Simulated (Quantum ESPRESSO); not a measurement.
Entries from a set of simulations; values are calculated unless marked as measured.

## SrLi (Pm-3m): from the cell to the phonon bands

It takes space group Pm-3m (No. 221, cubic). The conventional cell has a = 4.106 Å, b = 4.106 Å, c = 4.106 Å, α = 90.00°, β = 90.00°, γ = 90.00°. Nearest to Li lie 8 Sr at 3.56 Å. Sr has 8 Li at 3.56 Å nearest. Farther neighbours are not listed.

```
method                                                             : DFT LDA, scalar-relativistic, plane waves, PseudoDojo norm-conserving pseudopotentials
program                                                            : Quantum ESPRESSO 7.5
settings of one run                                                : cutoff 66 Ry, 8×8×8 k-mesh, Methfessel-Paxton occupations, smearing width 0.02 Ry, response threshold 1.00e-18, 2×2×2 q-mesh
notes                                                              : The structure was built from a prototype and need not be the compound’s stable phase. These are harmonic frequencies at zero temperature: anharmonic shifts and linewidths and thermal expansion are left out. In a metal the frequencies hang on the k mesh and the smearing, most of all near Kohn anomalies. The runs are without spin polarisation, although the cell has an odd electron count or an open d or f shell, so a magnetic state was not tested. The relaxation ran at 66 Ry, under the 74 Ry recommended for these files; the stress of so short a basis can leave the cell about one per cent too small. The q mesh stands for a supercell only 8.2 Å across, so branches between the solved wavevectors are rough.
space group after relaxation                                       : Pm-3m
volume per atom                                                    : 34.6 Å³
highest optical zone-centre mode (no LO-TO term)                   : 240.1 cm⁻¹
q mesh                                                             : 2×2×2
lowest mode on the q mesh (acoustic ones at the zone centre apart) : 53.6 cm⁻¹
zero-point energy per atom                                         : 26.1 meV
heat capacity at 300 K                                             : 23.8 J/(mol atoms K)
vibrational entropy at 300 K                                       : 40.1 J/(mol atoms K)
imaginary modes on the q mesh                                      : none
```

SrLi (Pm-3m) is dynamically stable on the 2×2×2 mesh; its spectrum reaches 249 cm⁻¹. At the LDA level the optical modes of SrLi (Pm-3m) at the zone centre lie at 240 cm⁻¹.

Wall times in the study that this comes from, which may hold more runs than are used here (LDA, SrLi, 2 atoms, cutoff 66 Ry), on shared hosts:

| program | run | k-mesh | q-mesh | hardware | runs | wall time |
| --- | --- | --- | --- | --- | --- | --- |
| Quantum ESPRESSO's pw.x | SCF | 4×4×4 | – | 4 MPI ranks of Arm Neoverse V2 | 1 | 2.2 s |
| Quantum ESPRESSO's pw.x | cell relaxation | 8×8×8 | – | 4 MPI ranks of Arm Neoverse V2 | 1 | 33 s |
| Quantum ESPRESSO's pw.x | SCF | 8×8×8 | – | 4 MPI ranks of Arm Neoverse V2 | 1 | 6.4 s |
| Quantum ESPRESSO's ph.x | phonons by linear response | 8×8×8 | 2×2×2 | 4 MPI ranks of Arm Neoverse V2 | 1 | 8.7 min |
| Quantum ESPRESSO's q2r.x | real-space force constants | 8×8×8 | 2×2×2 | 1 thread of Arm Neoverse V2 | 1 | 0.45 s |
| Quantum ESPRESSO's matdyn.x | phonon dispersion | 8×8×8 | 2×2×2 | 1 thread of Arm Neoverse V2 | 2 | 0.46 s each |
| Quantum ESPRESSO's matdyn.x | phonon density of states | 8×8×8 | 2×2×2 | 1 thread of Arm Neoverse V2 | 1 | 2.6 s |
| Quantum ESPRESSO's dynmat.x | zone-centre modes, IR and Raman | 8×8×8 | – | 1 thread of Arm Neoverse V2 | 1 | 0.45 s |
| Quantum ESPRESSO's dynmat.x | zone-centre modes, IR and Raman (altered settings) | 8×8×8 | – | 1 thread of Arm Neoverse V2 | 1 | 0.45 s |

Each time is that of one step. Some steps read the files of earlier runs, which need not all be listed here.

[Host names and launcher messages were left out of these logs when they were recorded.]

[Logs are printed without paths, hosts, clocks, repeated set-up lines and the standing remarks that a program may print on its own settings, such as how far it seeks lower states.]

[Hosts, paths, dates, database ids (printed as entryN), source tags and the programs' standing remarks are cut or masked in the printed files.]
